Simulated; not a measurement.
# Photoemission of C(111) with CH3 on 25 % of the top atoms and H on the rest, part 4 of 4

What would XPS and angle-resolved spectra of C(111) with CH3 on 25 % of the top atoms and H on the rest look like?

DFT, PBE, plane-wave PAW, scalar-relativistic; PAW set soft_1.

So far. Step 3 (Layer-resolved bands, DOS and potential): The largest force component on a free atom is 0.019 eV/Å, so the atoms are at rest for these settings too.

### Step 6. Z+1 stand-in on atom 20

System of this step: H10C24N. The cell holds 35 atoms: 10 H, 24 C and 1 N. Cell: a = 5.044 Å, b = 5.044 Å, c = 21.581 Å, α = 90.0°, β = 90.0°, γ = 60.0°. It derives from C. Regions: ad, 7 atoms (1 C and 6 H); L1, 4 atoms (4 C); L2, 4 atoms (4 C); L3, 4 atoms (4 C); mid, 4 atoms (1 N and 3 C); rest, 12 atoms (8 C and 4 H). Vacuum lies along c.

The same swap on atom 20.

The input, input.yaml:

```yaml
crystal:
  lattice:
    - [5.044499777, 0.0, 0.0]
    - [2.5222498885, 4.3686649563, 0.0]
    - [0.0, 0.0, 21.5810689229]
  atoms:
    - { symbol: H, position: [0.0093215189, 0.1954296512, 0.6843275756] }
    - { symbol: H, position: [0.7952488298, 0.0093215189, 0.6843275756] }
    - { symbol: H, position: [0.1954296512, 0.7952488298, 0.6843275756] }
    - { symbol: C, position: [0.0, 0.0, 0.6648292412] }
    - { symbol: H, position: [0.4945430193, 0.0005429897, 0.6401322843] }
    - { symbol: H, position: [0.0005429897, 0.504913991, 0.6401322843] }
    - { symbol: H, position: [0.504913991, 0.4945430193, 0.6401322843] }
    - { symbol: C, position: [0.0, 0.0, 0.5926730794] }
    - { symbol: C, position: [0.4988845254, -0.0001314223, 0.5891117429] }
    - { symbol: C, position: [-0.0001314223, 0.5012468969, 0.5891117429] }
    - { symbol: C, position: [0.5012468969, 0.4988845254, 0.5891117429] }
    - { symbol: C, position: [0.8343279657, 0.3327110734, 0.5672137621] }
    - { symbol: C, position: [0.3333333333, 0.3333333333, 0.5664508956] }
    - { symbol: C, position: [0.8329609609, 0.8343279657, 0.5672137621] }
    - { symbol: C, position: [0.3327110734, 0.8329609609, 0.5672137621] }
    - { symbol: C, position: [0.8342932136, 0.3321073488, 0.4952481114] }
    - { symbol: C, position: [0.3333333333, 0.3333333333, 0.4948509527] }
    - { symbol: C, position: [0.8335994377, 0.8342932136, 0.4952481114] }
    - { symbol: C, position: [0.3321073488, 0.8335994377, 0.4952481114] }
    - { symbol: "N", position: [0.1667207713, 0.1664284039, 0.4712034685] }
    - { symbol: C, position: [0.6668508248, 0.1667207713, 0.4712034685] }
    - { symbol: C, position: [0.1664284039, 0.6668508248, 0.4712034685] }
    - { symbol: C, position: [0.6666666667, 0.6666666667, 0.4715680453] }
    - { symbol: C, position: [0.1666666667, 0.1666666667, 0.399648976] }
    - { symbol: C, position: [0.6666666667, 0.1666666667, 0.399648976] }
    - { symbol: C, position: [0.1666666667, 0.6666666667, 0.399648976] }
    - { symbol: C, position: [0.6666666667, 0.6666666667, 0.399648976] }
    - { symbol: C, position: [0.0, 0.0, 0.375792322] }
    - { symbol: C, position: [0.5, 0.0, 0.375792322] }
    - { symbol: C, position: [0.0, 0.5, 0.375792322] }
    - { symbol: C, position: [0.5, 0.5, 0.375792322] }
    - { symbol: H, position: [0.0, 0.0, 0.324358354] }
    - { symbol: H, position: [0.5, 0.0, 0.324358354] }
    - { symbol: H, position: [0.0, 0.5, 0.324358354] }
    - { symbol: H, position: [0.5, 0.5, 0.324358354] }
kpoints:
  mp_grid: { grid: [6, 6, 1] }
scf:
  occupations: { method: fermi_dirac, width: 0.02 }
  n_extra_bands: 27
hamiltonian:
  xc: pbe
  pseudopotentials: { kind: paw, paw: { folder: soft_1 } }
output:
  forces: true
  write_potential: true
  volumetric_format: []
efield:
  axis: 3
  dipole_correction: true
```

Run with:

```bash
$ dft run input.yaml --threads 8 --pin off --max-ram 22528MiB --backend cpu --events-out ev --progress --plain --runs-dir out
```

Numbers of over 12 decimals in the logs are rounded to 6 here.

The log of the run:

```text
[...]
Crystal: 35 atoms, lattice volume = 475.598 Å³
Basis set: ecut = 420 eV, 9355 PW (Γ), exchange–correlation on 72×72×300 points (8 copies of the dense FFT grid, shifted against one another)
Bands: 83, of which v1, the nominal top of the filled ones, is band 56 counted from 1 (55 counted from 0)
Symmetry: 1 space group operations
[...]
k-point 1: bands = [... 52 lower, -1.3635, -1.0298, -0.5763, 3.9923, 4.1770, 4.2977, 5.2807, 5.6146, ... 23 higher]
  k-point 2: bands = [... 52 lower, -2.0810, -1.6305, -1.2219, 4.3639, 4.5660, 4.7610, 5.5150, 5.7840, ... 23 higher]
  k-point 19: bands = [... 52 lower, -2.2245, -1.8767, -1.8071, 4.3878, 4.8905, 5.3840, 5.4433, 5.7072, ... 23 higher]
[key lines of the parts left out:]
SCF converged after 19 iterations
Free energy (F): -6560.716768 eV
Fermi energy:    4.287277 eV
Dipole field:    D = 0.021092 V/Å  (p = 0.055436 e·Å, saw-weighted, corrected)
Work function:   Φ+ = 2.0623 eV (in doubt: plateau slope 1.3e-2 eV/Å)   Φ− = 2.5173 eV (in doubt: plateau slope 1.6e-2 eV/Å)
```

Elapsed: 28 s, on 8 threads of Arm Neoverse V1, shared host; peak memory 2 GiB; 3.6 min of CPU time.

Numbers from this step:

```
free energy             : -6560.7168 eV
energy at zero smearing : -6560.7134 eV
smearing term TS        : 0.006644 eV
Fermi energy            : 4.287 eV
symmetry operations     : 1
```

### Step 7. Shifts from the Z+1 runs

An atom with a screened core hole acts like the next element, so the difference of two such total energies is the shift between the two sites; positive is more bound. Shifts count from the last listed atom of each element.

```tsv
atom	region	replaced by	shell meant	free energy (eV)	shift (eV)
C4	adsorbate	N	1s	-6562.322	-1.60
C8	layer 1	N	1s	-6560.646	+0.07
C20	middle	N	1s	-6560.717	+0.00
```

The stand-in's nearest image is 5.0 Å away. The method gives no absolute levels and the same shift for every shell of an atom.

### Step 8. What came out

```
ionisation potential                                           : 3.53 eV (upper face; lower face 3.71 eV)
electron affinity (Kohn–Sham)                                  : 0.87 eV (slab's lowest empty level against the upper vacuum)
C core shifts among the listed atoms, from the last listed one : -1.60 to +0.07 eV
```

**Reading.** The valence top of C(111) with CH3 on 25 % of the top atoms and H on the rest lies 3.53 eV (upper face; lower face 3.71 eV) below the vacuum and the lowest empty level 0.87 eV below the vacuum of the upper face. That empty level sits on the upper face (89 % of its weight), so it is a surface level and no edge of the bulk's conduction band. Only the strongest levels a point were stored, too few to count surface states. The upper face's value lies 0.17 eV below that of the hydrogen-covered lower face; the difference is the dipole step of the groups. Core shifts by the Z+1 route: C -1.60 to +0.07 eV. Among the sites run, the most bound C 1s level is that of C8 (layer 1), bonded to 4 C; the least bound, 1.68 eV shallower, that of C4 (adsorbate), bonded to 3 H and 1 C. That is the order that electronegative neighbours give as a rule, though screening of the hole enters too. With the next element in place the extra electron enters the lowest empty band of the cell, and its attraction to the stand-in enters the order. At 21.2 eV the valence spectrum has its highest listed peaks within 10.8 eV at 3.2 eV (C 2p), 4.6 eV (C 2p), 7.5 eV (C 2p) and 10.1 eV (C 2p). At 1486.7 eV the valence spectrum has its highest listed peaks within 21.9 eV at 10.1 eV (C 2s), 10.9 eV (C 2s), 13.4 eV (C 2s), 14.6 eV (C 2s) and 15.8 eV (C 2s). The shell named is the one with most of the intensity, cross sections included, not always the one with most states there. In the main run, from 1486.7 eV towards hard X-rays the C 2s share grows by 8 points, as its cross section falls more slowly with photon energy than those of the shells it gains on. The slab's own atoms span 4.7 Å, so bulk bands appear as a few quantum-well levels, and states of the two faces can mix. The program warns of density or levels in the vacuum in some of these runs, so vacuum levels and energy differences can be a little off. The affinity uses the Kohn–Sham gap, which is too small, so the true affinity is lower and the true ionisation potential usually higher.

[Logs are printed without paths, hosts, clocks, repeated set-up lines and the standing remarks that a program may print on its own settings, such as how far it seeks lower states.]

[Hosts, paths, dates, database ids (printed as entryN), source tags and the programs' standing remarks are cut or masked in the printed files.]

[Maps of the electrostatic potential energy from the program leave out the sawtooth potential of an applied field or a dipole correction, so their vacuum need not be flat; work functions include it.]
